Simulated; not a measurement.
# Structural relaxation of random alloy of the zinc-blende InAs-InSb line, x = 0.375 (64 atoms)

Wanted: the relaxed structure of random alloy of the zinc-blende InAs-InSb line, x = 0.375 (64 atoms) and its electronic structure.

Main program and level: unnamed code; Kohn-Sham DFT, PBE, PAW (set soft_2), plane waves.

Most raw output is cut from this account.

## (1) The starting structure

The cell holds 64 atoms: 32 In, 20 As and 12 Sb. Cell: a = 12.710 Å, b = 12.710 Å, c = 12.710 Å, α = 90.0°, β = 90.0°, γ = 90.0°. It derives from InAs (zinc-blende InAs-InSb) and InSb, repeated 2×2×2. Zinc-blende InAs-InSb: 64 atoms, 12 of 32 As sites given to Sb at random, cell and internal coordinates interpolated linearly between the end members (Vegard's rule); not relaxed, displaced by a Gaussian of 0.02 Å. Lattice constants are starting values near those of PBE.

Before any run, some limits are plain. The host structure and its lattice constant were typed by rule, without a check against the phase diagram. Only the Γ point is sampled in the main run, in a cell whose shortest periodic width is 13 Å. The levels lack spin–orbit coupling, which is large for the heavy elements here.

## (2) Single point at the start

The forces at the start show how far the geometry lies from a minimum of this functional.

Contents of input.yaml:

```yaml
crystal:
  lattice:
    - [12.71, 0.0, 0.0]
    - [0.0, 12.71, 0.0]
    - [0.0, 0.0, 12.71]
  atoms:
    - { symbol: In, position: [0.00256, 0.99904, 0.99917] }
    - { symbol: As, position: [0.12331, 0.12636, 0.12138] }
    - { symbol: In, position: [0.00275, 0.2488, 0.2505] }
    - { symbol: Sb, position: [0.12461, 0.3773, 0.37176] }
    - { symbol: In, position: [0.24949, 0.9994, 0.25178] }
    - { symbol: Sb, position: [0.37327, 0.12473, 0.37362] }
    - { symbol: In, position: [0.25007, 0.25092, 0.99827] }
    - { symbol: As, position: [0.3768, 0.37642, 0.12579] }
[... 52 atom lines left out ...]
    - { symbol: In, position: [0.748, 0.50049, 0.75079] }
    - { symbol: As, position: [0.87703, 0.62483, 0.87403] }
    - { symbol: In, position: [0.75089, 0.75038, 0.50044] }
    - { symbol: As, position: [0.87488, 0.87683, 0.62558] }
kpoints:
  mp_grid: { grid: [1, 1, 1] }
hamiltonian:
  xc: pbe
scf:
  occupations: { method: fermi_dirac, width: 0.025 }
output:
  forces: true
```

Started as:

```console
> dft run input.yaml --threads 4 --pin off --max-ram 8192MiB --backend cpu --events-out ev --progress --plain --runs-dir out
```

Wall time 37 s (4 threads of Arm Neoverse V1, shared host); peak memory 3 GiB.

The run gave:

```
free energy            : -354073.0496 eV
free energy per atom   : -5532.3914 eV/atom
SCF cycles             : 11
r.m.s. force component : 0.4348 eV/Å
longest force          : 1.378 eV/Å
Fermi energy           : 6.86 eV
```

The r.m.s. force component of 0.43 eV/Å sets the starting point.

Length of the force by element:

```
element  coordination  atoms  mean length of the force (eV/Å)  spread   least   most
     As           all     20                            0.226  0.0877  0.0666  0.364
     In           all     32                            0.950   0.337  0.0626   1.38
     Sb           all     12                            0.423   0.200   0.186  0.904
```

## (3) Cell and atoms relaxed

The cell is relaxed with the atoms, since the starting lattice needn't suit this functional.

Changes to input.yaml since step 2:

```diff
@@ -15 +15,5 @@
   forces: true
+relax:
+  f_tol: 0.04
+  max_steps: 150
+  cell: {}
```

Wall time 3.8 min (4 threads); peak memory 3.2 GiB.

Step by step:

```
step  energy less that of the first step (eV)  largest force component (eV/Å)  pressure (GPa)  volume (Å³)
   1                                   0.0000                          1.3347            1.14      2053.23
   2                                  -2.1781                          0.3143           -0.60      2115.92
   3                                  -2.4634                          0.0952            0.07      2080.11
   4                                  -2.4800                          0.0360            0.01      2081.82
   5                                  -2.4827                          0.0308            0.00      2082.75
  6*                                  -2.4872                          0.0308            0.00      2082.75
```

Relaxation steps marked * repeat the geometry before them on a plane-wave basis chosen anew for their cell, so energy and pressure can jump there.

```
     cell as run  before   after  change
           a (Å)  12.710  12.749  +0.3 %
           b (Å)  12.710  12.759  +0.4 %
           c (Å)  12.710  12.805  +0.7 %
           α (°)   90.00   89.65  -0.4 %
           β (°)   90.00   89.78  -0.2 %
           γ (°)   90.00   90.59  +0.7 %
volume (Å³/atom)   32.08   32.54  +1.4 %
```

The atoms that moved most (Å, as changes of fractional coordinates times the final cell):

```
atom      dx      dy      dz  length
In45   0.159  -0.074  -0.134   0.220
In59  -0.002  -0.001  -0.205   0.205
In21   0.132  -0.075  -0.121   0.195
In23  -0.083   0.057  -0.166   0.194
 In3  -0.055   0.036  -0.180   0.192
In25  -0.005   0.181  -0.039   0.185
In51   0.176   0.023  -0.044   0.183
In43  -0.015   0.165   0.052   0.173
```

The relaxation changed the energy by -38.9 meV/atom, and atoms moved by 0.12 Å r.m.s., 0.22 Å at most.

## (4) Distances and neighbours after relaxation

Bonds before and after, by the cutoffs listed below:

```
 pair  bonds before  bonds after  mean before (Å)  mean after (Å)  spread before (Å)  spread after (Å)
In-As            80           80            2.752           2.712              0.025             0.014
In-Sb            48           48            2.752           2.860              0.029             0.013
```

Density 5.29 g/cm³, 32.54 Å³ an atom.

Pair distribution functions g(r), in bins of 0.2 Å:

```
r (Å)  total  In-In  In-As  In-Sb  As-As  As-Sb  Sb-Sb
 2.60   1.07   0.00   3.44   0.00   0.00   0.00   0.00
 2.80   5.70   0.00  10.65  12.65   0.00   0.00   0.00
 3.00   0.00   0.00   0.00   0.00   0.00   0.00   0.00
 3.20   0.00   0.00   0.00   0.00   0.00   0.00   0.00
 3.40   0.00   0.00   0.00   0.00   0.00   0.00   0.00
 3.60   0.00   0.00   0.00   0.00   0.00   0.00   0.00
 3.80   0.00   0.00   0.00   0.00   0.00   0.00   0.00
 4.00   0.00   0.00   0.00   0.00   0.00   0.00   0.00
 4.20   0.07   0.27   0.00   0.00   0.00   0.00   0.00
 4.40   3.57   8.16   0.00   0.00   9.23   5.00   1.15
 4.60   3.51   4.91   0.00   0.00   5.60  11.14  12.18
 4.80   0.48   1.93   0.00   0.00   0.00   0.00   0.00
 5.00   0.10   0.00   0.15   0.25   0.00   0.00   0.00
 5.20   2.88   0.00   5.72   5.87   0.00   0.00   0.00
 5.40   2.31   0.00   4.65   4.57   0.00   0.00   0.00
 5.60   0.25   0.00   0.55   0.42   0.00   0.00   0.00
 5.80   0.00   0.00   0.00   0.00   0.00   0.00   0.00
 6.00   0.00   0.00   0.00   0.00   0.00   0.00   0.00
 6.20   0.33   0.92   0.00   0.00   0.63   0.35   0.00
 6.40   1.39   2.29   0.00   0.00   3.03   3.21   3.94
 6.60   0.20   0.60   0.03   0.00   0.19   0.16   0.00
 6.80   1.04   0.00   2.38   1.56   0.00   0.00   0.00
 7.00   1.76   0.00   3.16   4.12   0.00   0.00   0.00
 7.20   0.40   0.00   0.86   0.72   0.00   0.00   0.00
 7.40   0.00   0.00   0.00   0.00   0.00   0.00   0.00
 7.60   0.49   1.86   0.00   0.00   0.14   0.12   0.00
 7.80   3.67   5.79   0.00   0.00   8.15   9.49   9.08
```

Bonds by pair of elements; cutoffs follow the first minimum of g(r), held within bounds set by covalent radii, and pairs that aren't listed don't count as bonded:

```
pair A-B  cutoff (Å)  bonds  mean length (Å)  spread (Å)  shortest (Å)  B about A  A about B
   In-As        3.12     80             2.71       0.014          2.67        2.5          4
   In-Sb        3.29     48             2.86       0.013          2.83        1.5          4
```

How many atoms have how many bonded neighbours:

```
element  mean   4
     As     4  20
     In     4  32
     Sb     4  12
```

Bond angles, per cent of each kind in bins of 5°:

```
angle (°)  In-As-In  As-In-Sb  In-Sb-In  As-In-As  Sb-In-Sb
  100–105       1.7       0.0       2.8       0.0      45.8
  105–110      55.0      71.9      55.6      30.6      54.2
  110–115      43.3      28.1      41.7      65.3       0.0
  115–120       0.0       0.0       0.0       4.2       0.0
```

Bond angles (no mean is given where the spread exceeds 20°):

```
   angle  count  mean (°)  spread (°)
In-As-In    120       110         2.1
As-In-Sb     96       109         2.3
In-Sb-In     72       109         2.4
As-In-As     72       111           2
Sb-In-Sb     24       106         1.9
```

Rings of the network by King's shortest-path rule, up to 12 atoms, one path for each pair of neighbours; H, halogens, alkali and alkaline-earth atoms are left out, and the last column divides by all other atoms, bonded or not:

```
ring size (atoms)  rings  per network atom
                6    127              1.98
```

First main peaks of g(r), for some of the pairs, lie near 4.44 Å (In-In), 2.71 Å (In-As), 2.86 Å (In-Sb), 4.48 Å (As-As), 4.53 Å (As-Sb) and 4.55 Å (Sb-Sb). With the cutoffs above, all As atoms have 4, all In atoms have 4 and all Sb atoms have 4 bonded neighbours. The In-As-In angle averages 110° with a spread of 2°. All rings counted have 6 atoms.

## (5) Single point at the relaxed geometry

One more single point at the end of the walk gives the fuller output and checks the residual forces.

Contents of input.yaml:

```yaml
crystal:
  lattice:
    - [12.74925, -0.06536, 0.02422]
    - [-0.06536, 12.75844, 0.03854]
    - [0.02422, 0.03854, 12.80478]
  atoms:
    - { symbol: In, position: [0.00437, 0.99291, 0.00545] }
    - { symbol: As, position: [0.1219, 0.12481, 0.12362] }
    - { symbol: In, position: [0.99845, 0.25162, 0.23643] }
    - { symbol: Sb, position: [0.12393, 0.3754, 0.37632] }
    [... 54 atom lines left out ...]
    - { symbol: In, position: [0.49997, 0.7496, 0.73609] }
    - { symbol: Sb, position: [0.62824, 0.87102, 0.87568] }
    - { symbol: In, position: [0.74464, 0.50834, 0.75705] }
    - { symbol: As, position: [0.87463, 0.62471, 0.87609] }
    - { symbol: In, position: [0.75116, 0.74881, 0.49995] }
    - { symbol: As, position: [0.87845, 0.8683, 0.6236] }
kpoints:
  mp_grid: { grid: [1, 1, 1] }
hamiltonian:
  xc: pbe
scf:
  occupations: { method: fermi_dirac, width: 0.025 }
output:
  forces: true
  stress: true
  populations: true
  dos:
    method: { smearing: { sigma: 0.08 } }
    de: 0.05
    projected: { site_lists: { As: [As], In: [In], Sb: [Sb] } }
  eigenvalues: true
  write_density: true
  write_potential: true
  volumetric_format: npy
```

Wall time 60 s (4 threads); peak memory 3.2 GiB; 3.9 min of CPU time.

The run gave:

| Item | Value |
| --- | --- |
| free energy | -354075.5368 eV |
| free energy per atom | -5532.4303 eV/atom |
| SCF cycles | 8 |
| pressure | 0.0001089 GPa |
| r.m.s. force component | 0.01108 eV/Å |
| longest force | 0.03526 eV/Å |
| Fermi energy | 6.728 eV |
| levels partly filled by over 2 per cent | 3 |
| spilling of the projection | 0.001272 |

Löwdin charges by element (they lack the spilled electrons, 0.018 e an atom on average):

```
element  coordination  atoms  mean charge (e)  spread   least    most
     As           all     20           -0.251  0.0026  -0.258  -0.247
     In           all     32            0.176  0.0678  0.0559   0.293
     Sb           all     12           0.0422  0.0032  0.0354  0.0462
```

Charge against the make-up of the first shell:

```
As neighbours of In  atoms  mean charge (e)
                  1      5            0.057
                  2      9            0.139
                  3     15            0.216
                  4      3            0.292
```

Density of states as counts of states in windows of 1 eV (from the Fermi level), total and the larger projections:

```
from (eV)  to (eV)  total  In p  As p  Sb p  In s  Sb s  As s
      -14      -12    0.0   0.0   0.0   0.0   0.0   0.0   0.0
      -12      -11    2.0   0.0   0.0   0.0   0.6   0.1   1.2
      -11      -10   33.6   6.0   0.3   0.2   3.6   0.6  21.8
      -10       -9   15.9   3.2   0.2   0.1   1.6   6.6   3.7
       -9       -8   12.5   2.8   0.1   0.1   0.7   8.0   0.6
       -8       -6    0.0   0.0   0.0   0.0   0.0   0.0   0.0
       -6       -5   27.0   1.3   7.6   3.9  13.7   0.1   0.2
       -5       -4   23.1   1.6   6.2   3.2   9.9   0.9   1.1
       -4       -3   11.9   0.2   3.4   1.4   4.8   0.9   1.1
       -3       -2   59.6  21.5  24.1  12.3   0.9   0.1   0.1
       -2       -1   40.3  10.3  21.7   7.9   0.0   0.0   0.0
       -1        0   30.5   6.4   9.5  12.3   1.3   0.2   0.5
        0        1    9.6   2.5   1.3   1.1   2.9   0.6   1.0
        1        2   32.1  10.7   5.5   3.5   7.8   0.6   1.8
        2        3   27.9  10.4   4.5   2.9   5.2   1.8   1.7
        3        4   21.9   7.4   5.5   3.0   4.4   0.0   0.0
```

Between -26 and -14 eV lie 320 more states.

The stored curve holds about 576 of the 896 electrons; the rest, give or take the few that broadening carries across the Fermi level, lie in deeper levels below its range.

The levels nearest the highest filled one (over half full), pooled over k-points and spins:

```
level less the highest filled one (eV)  occupation
                                -0.712           2
                                -0.673           2
                                -0.651           2
                                -0.606           2
                               -0.0293        1.94
                                     0        1.82
                                 0.107       0.244
                                 0.434           0
                                 0.515           0
                                 0.557           0
                                 0.840           0
                                  1.47           0
```

Electrostatic potential energy in the ac plane at fractional y = 0.121, with atoms of As and Sb within 0.2 Å of it. With pseudopotentials it is smooth inside the atoms' cores, unlike the true potential.

Ten even steps from '0' (-20 eV) to '9' (11 eV), each cell a mean:
```
999999999998767889899999999998766789
999999999974101378999999999984100268
999999999861000048999999999961000037
999999999962000158999999999973000048
999999999986433589999999999987533579
999999999999888999999999999999988999
999878899999999999998777899999999999
986444479999999999984101378999999999
984799558999999999961000048999999999
984487468999999999962000048999999999
998655789999999999986323579999999999
999999999999999999999888999999999999
999999999998767899999999999998777899
999999999984101368999999999985201368
999999999961000038999999999961000038
999999999962000048999999999962000048
999999999986423579999999999986322579
999999999999888999999999999999888999
999888899999999999999877899999999999
986444589999999999986444479999999999
973799469999999999984699558999999999
974687369999999999985477469999999999
997545689999999999998655789999999999
999999999999999999889999999999999999
```
Columns run along a (12.7 Å; values clipped at the 3rd and 97th percentile), rows up along c (12.8 Å). Atoms in or near the plane, at fractional coordinates: As at (0.12, 0.12), Sb at (0.37, 0.38), As at (0.13, 0.63), Sb at (0.37, 0.88), As at (0.63, 0.13), Sb at (0.87, 0.37), Sb at (0.62, 0.62), Sb at (0.88, 0.88).

Valence density in the ac plane at fractional y = 0.121, with atoms of As and Sb within 0.2 Å of it. It is the smooth field of the valence electrons, not physical close to the nuclei.

Ten steps, logarithmic in the rise over the least value, from '0' (0 e/Å³) to '9' (21 e/Å³), each cell a mean:
```
000000000001111111000000000001122110
000000000012454321000000000012455321
000000000124798521000000000013798631
000000000123687421000000000013577521
000000000012233210000000000011233211
000000000001111000000000000001111100
001111110000000000001111110000000000
012455321000000000012454321000000000
013799621000000000124798521000000000
013688521000000000123687421000000000
011232210000000000012233210000000000
000011000000000000001111100000000000
000000000011111110000000000001111110
000000000012454321000000000012354321
000000000124798521000000000124798521
000000000123687421000000000113687521
000000000012233211000000000012333211
000000000001111100000000000001111100
001111110000000000001111110000000000
012354211000000000012455321000000000
124798521000000000013799621000000000
013697421000000000013587521000000000
012233210000000000011232210000000000
000111000000000000001111000000000000
```
Columns run along a (12.7 Å), rows up along c (12.8 Å). Atoms in or near the plane, at fractional coordinates: As at (0.12, 0.12), Sb at (0.37, 0.38), As at (0.13, 0.63), Sb at (0.37, 0.88), As at (0.63, 0.13), Sb at (0.87, 0.37), Sb at (0.62, 0.62), Sb at (0.88, 0.88).

Mean Löwdin charges: As -0.25, In +0.18, Sb +0.04 e. Charges this small depend on the projection, at times even in sign. The charge on In changes by +0.078 e for each As neighbour that takes the place of another kind, on average.

(Continued in part 2 of 2.)

[Logs are printed without paths, hosts, clocks, repeated set-up lines and the standing remarks that a program may print on its own settings, such as how far it seeks lower states.]

[Hosts, paths, dates, database ids (printed as entryN), source tags and the programs' standing remarks are cut or masked in the printed files.]
